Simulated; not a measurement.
# Y on V(110): change of the work function, part 2 of 2

How does one ordered layer of Y (shortbridge site) change the work function of V(110), and what dipole does each adsorbate carry?

Plane-wave DFT, RPBE, built-in PAW (the session's first sound run).

So far, work function, upper face (eV): step 2 (the clean slab, RPBE) 4.60; step 3 (the covered slab, RPBE) 2.32; step 6 (the 0.25 ML cell at another level of theory, cutoff 420 eV, functional PBEsol) 2.48; step 7 (the 0.25 ML cell at another level of theory, cutoff 420 eV, functional LDA) 2.64; step 8 (the 0.25 ML cell at another level of theory, cutoff 500 eV, functional r2SCAN) 2.36.

## (10) Varying the input

This step: plane-wave DFT, RPBE, built-in PAW.

A run with a changed input: it repeats the earlier run at 0.25 ML with scf.occupations.method from fermi_dirac to cold and scf.occupations.width from 0.1 to 0.05; its output block differs too.

Input file input.yaml:

```yaml
crystal:
  lattice:
    - [4.2709249584, -3.02, 0.0]
    - [4.2709249584, 3.02, 0.0]
    - [0.0, 0.0, 27.6343546322]
  atoms:
    - { symbol: V, position: [0.0, 0.0, 0.3256815699] }
    - { symbol: V, position: [0.25, 0.25, 0.4029572113] }
    - { symbol: V, position: [0.0, 0.0, 0.4800847182] }
    - { symbol: V, position: [0.25, 0.25, 0.5528862217] }
    - { symbol: V, position: [0.0, 0.5, 0.3256815699] }
    - { symbol: V, position: [0.25, 0.75, 0.4029572113] }
    - { symbol: V, position: [0.0, 0.5, 0.4800847182] }
    - { symbol: V, position: [0.25, 0.75, 0.5528862217] }
    - { symbol: V, position: [0.5, 0.0, 0.3256815699] }
    - { symbol: V, position: [0.75, 0.25, 0.4029572113] }
    - { symbol: V, position: [0.5, 0.0, 0.4800847182] }
    - { symbol: V, position: [0.75, 0.25, 0.5528862217] }
    - { symbol: V, position: [0.5, 0.5, 0.3256815699] }
    - { symbol: V, position: [0.75, 0.75, 0.4029572113] }
    - { symbol: V, position: [0.5, 0.5, 0.4800847182] }
    - { symbol: V, position: [0.75, 0.75, 0.5528862217] }
    - { symbol: "Y", position: [0.0, 0.25, 0.6743184301] }
kpoints:
  mp_grid: { grid: [6, 6, 1] }
hamiltonian:
  xc: rpbe
scf:
  occupations: { method: cold, width: 0.05 }
  convergence: { dr2_threshold: 1.0e-08 }
efield:
  axis: 3
  dipole_correction: true
  ramp_position: 0.97
  ramp_width: 0.06
relax:
  f_tol: 0.02
  max_steps: 60
  constraints: [{ sites: [0, 1, 4, 5, 8, 9, 12, 13] }]
output:
  bader: true
  dos: { projected: true, e_range: [-8, 4] }
  write_potential: true
  write_density: true
  volumetric_format: npy
```

Started as:

```
$ dft run input.yaml --threads 4 --pin off --max-ram 6144MiB --backend cpu --events-out ev --progress --plain --runs-dir out
```

The job ended after 16 min (4 threads of Arm Neoverse N1, shared host; peak memory 3.3 GiB).

Relaxation path:

```csv
step,energy less that of the first step (eV),largest force component (eV/Å)
1,0.0000,1.7911
2,-0.4012,1.8547
3,-0.7891,1.7528
4,-1.1641,1.4093
5,-1.4121,0.7091
6,-1.4900,0.1201
7,-1.4944,0.0274
8,-1.4948,0.0123
```

The run keeps the 2 symmetry operations that it works with, so distortions that break them were not tested.

The atoms that moved most (Å):

```csv
atom,dx,dy,dz,length
Y17,0.000,0.000,-0.973,0.973
V16,0.000,-0.027,0.158,0.160
V8,0.000,0.027,0.158,0.160
V4,0.005,0.019,-0.059,0.063
V12,-0.005,-0.019,-0.059,0.063
V3,-0.005,-0.012,-0.010,0.017
V7,0.005,0.012,-0.010,0.017
V11,0.000,-0.015,-0.005,0.016
```

Final coordinates:

```xyz
17
Lattice="4.2709 -3.0200 0.0000 4.2709 3.0200 0.0000 0.0000 0.0000 27.6344" Properties=species:S:1:pos:R:3
V     0.0000    0.0000    9.0000
V     2.1355    0.0000   11.1355
V    -0.0049   -0.0125   13.2565
V     2.1405    0.0192   15.2192
V     2.1355    1.5100    9.0000
V     4.2709    1.5100   11.1355
V     2.1404    1.5225   13.2565
V     4.2706    1.5371   15.4366
V     2.1355   -1.5100    9.0000
V     4.2709   -1.5100   11.1355
V     2.1352   -1.5249   13.2621
V     4.2659   -1.5292   15.2192
V     4.2709    0.0000    9.0000
V     6.4064    0.0000   11.1355
V     4.2712    0.0149   13.2621
V     6.4067   -0.0271   15.4366
Y     1.0677    0.7550   17.6615
```

This step gave:

```yaml
energy_at_zero_smearing: -50517.4974 eV
work_function_upper_face: 2.238 eV
work_function_lower_face: 4.695 eV
dipole_along_the_normal: 0.3502 e·Å
step_between_the_vacuum_levels: -2.456 eV
```

The density of states has structure finer than the step of the table below, so its rows give means over 0.25 eV, whole bins alone (the curve runs from -8 to 1.08 eV). Peaks (eV: height): -1.230: 44.4, -1.140: 44.4, -1.050: 49.7, -0.930: 45.5, -0.810: 39.4, -0.540: 35.0, -0.240: 43.1.

The density of states by energy, zero at the Fermi level; means over each step:

```csv
energy (eV),density of states (states/eV a cell)
-6.50,0
-6.25,0.109
-6.00,0.958
-5.75,0.950
-5.50,1.03
-5.25,1.08
-5.00,2.15
-4.75,2.54
-4.50,2.95
-4.25,1.89
-4.00,1.62
-3.75,5.84
-3.50,4.76
-3.25,5.51
-3.00,10.3
-2.75,16.0
-2.50,17.1
-2.25,24.9
-2.00,18.6
-1.75,18.8
-1.50,13.7
-1.25,29.1
-1.00,37.9
-0.75,31.2
-0.50,32.1
-0.25,35.2
0.00,29.6
0.25,23.1
0.50,21.6
0.75,17.5
```

Projected DOS per atom over height of the atomic layer and energy from the Fermi level. Layers: V4 V4 V4 V4 Y from below.

Values in states/eV, 22 rows by 5 columns, each cell a mean:
```
1.12 0.62 0.60 0.94 1.99
1.00 0.62 0.81 1.41 3.47
2.01 1.34 1.32 1.52 1.96
2.62 1.71 1.65 1.80 1.29
2.39 1.96 1.73 2.00 0.88
1.66 1.82 1.92 1.91 1.21
0.70 0.68 0.77 1.28 1.55
1.22 1.22 1.06 1.20 0.70
0.98 1.40 1.50 1.15 0.36
0.62 1.03 1.15 0.72 0.26
0.30 0.39 0.41 0.31 0.15
0.28 0.29 0.32 0.29 0.15
0.11 0.12 0.11 0.12 0.05
0.15 0.18 0.16 0.16 0.05
0.12 0.16 0.15 0.14 0.04
0.03 0.09 0.10 0.04 0.01
0.03 0.08 0.09 0.04 0.01
0.02 0.04 0.05 0.02 0.00
0.00 0.00 0.00 0.00 0.00
0.00 0.00 0.00 0.00 0.00
0.00 0.00 0.00 0.00 0.00
0.00 0.00 0.00 0.00 0.00
```
Columns: height of the atomic layer (Å) from 9 to 17.7 (not evenly spaced); rows upwards: energy from the Fermi level (eV) from -7.96 to 1.04.

```csv
quantity,this run,earlier run,difference
"work function, upper face (eV)",2.238,2.320,-0.082
"work function, lower face (eV)",4.695,4.644,0.051
dipole along the normal (e·Å),0.3502,0.3312,0.019
```

What moves beyond 0.01 in its unit (for the dipole 0.5 % and 5e-5 e·Å): dipole along the normal (+0.0189 e·Å), work function, upper face (-0.0822 eV) and work function, lower face (+0.0507 eV).

## (11) Varying the input

System of this step: V(110). The cell holds 4 atoms: 4 V. Its edges and angles: a = 2.615 Å, b = 2.615 Å, c = 24.406 Å, α = 90.0°, β = 90.0°, γ = 70.5°. Vacuum lies along c.

An input spoilt on purpose, to show how the run answers: it repeats the earlier run at 0 ML with efield.axis from 3 to 0, and scf.max_iter set to 60.

Input file input.yaml:

```yaml
crystal:
  lattice:
    - [2.1354624792, -1.51, 0.0]
    - [2.1354624792, 1.51, 0.0]
    - [0.0, 0.0, 24.4063874376]
  atoms:
    - { symbol: V, position: [0.0, 0.0, 0.368755926] }
    - { symbol: V, position: [0.5, 0.5, 0.4562519753] }
    - { symbol: V, position: [0.0, 0.0, 0.5437480247] }
    - { symbol: V, position: [0.5, 0.5, 0.631244074] }
kpoints:
  mp_grid: { grid: [12, 12, 1] }
hamiltonian:
  xc: rpbe
scf:
  occupations: { method: fermi_dirac, width: 0.1 }
  convergence: { dr2_threshold: 1.0e-08 }
  max_iter: 60
efield:
  axis: 0
  dipole_correction: true
  ramp_position: 0.97
  ramp_width: 0.06
relax:
  f_tol: 0.02
  max_steps: 60
  constraints: [{ sites: [0, 1] }]
output:
  write_potential: true
  write_density: true
  volumetric_format: npy
```

Elapsed: 0.03 s, on 4 threads; peak memory 0.033 GiB.

The program refused the input before any cycle.

The program's message: “Error: invalid value for `efield.axis`: must be in [1, 3]; got 0”

The fault put into the input: an axis of 0, outside the range 1 to 3.

## (12) Results

```json
{
 "work function of the clean face": "4.60 eV",
 "work function at 0.25 ML": "2.32 eV",
 "dipole per adsorbate at 0.25 ML, positive end outwards": "1.55 D"
}
```

What this shows: Y lowers the work function of V(110) at the lowest coverage, by 2.28 eV: the adsorbate layer has its positive end outwards. One coverage alone was completed, so no trend follows. The slab has 4 layers, at the tabulated experimental lattice constant, one starting site was run, and quantum-size effects of a slab this thin can reach one or two tenths of an eV. The main runs have no spin polarisation; a magnetic state could lie lower and would change these results.

[Logs are printed without paths, hosts, clocks, repeated set-up lines and the standing remarks that a program may print on its own settings, such as how far it seeks lower states.]

[Hosts, paths, dates, database ids (printed as entryN), source tags and the programs' standing remarks are cut or masked in the printed files.]

[Maps of the electrostatic potential energy from the program leave out the sawtooth potential of an applied field or a dipole correction, so their vacuum need not be flat; planar profiles and work functions include it.]

[The density of states shown here was stored with 400 of the rows of the run's finer table, so its peaks can read low, often by over a quarter, or be missed, and its means over a window can be off by a tenth or more.]
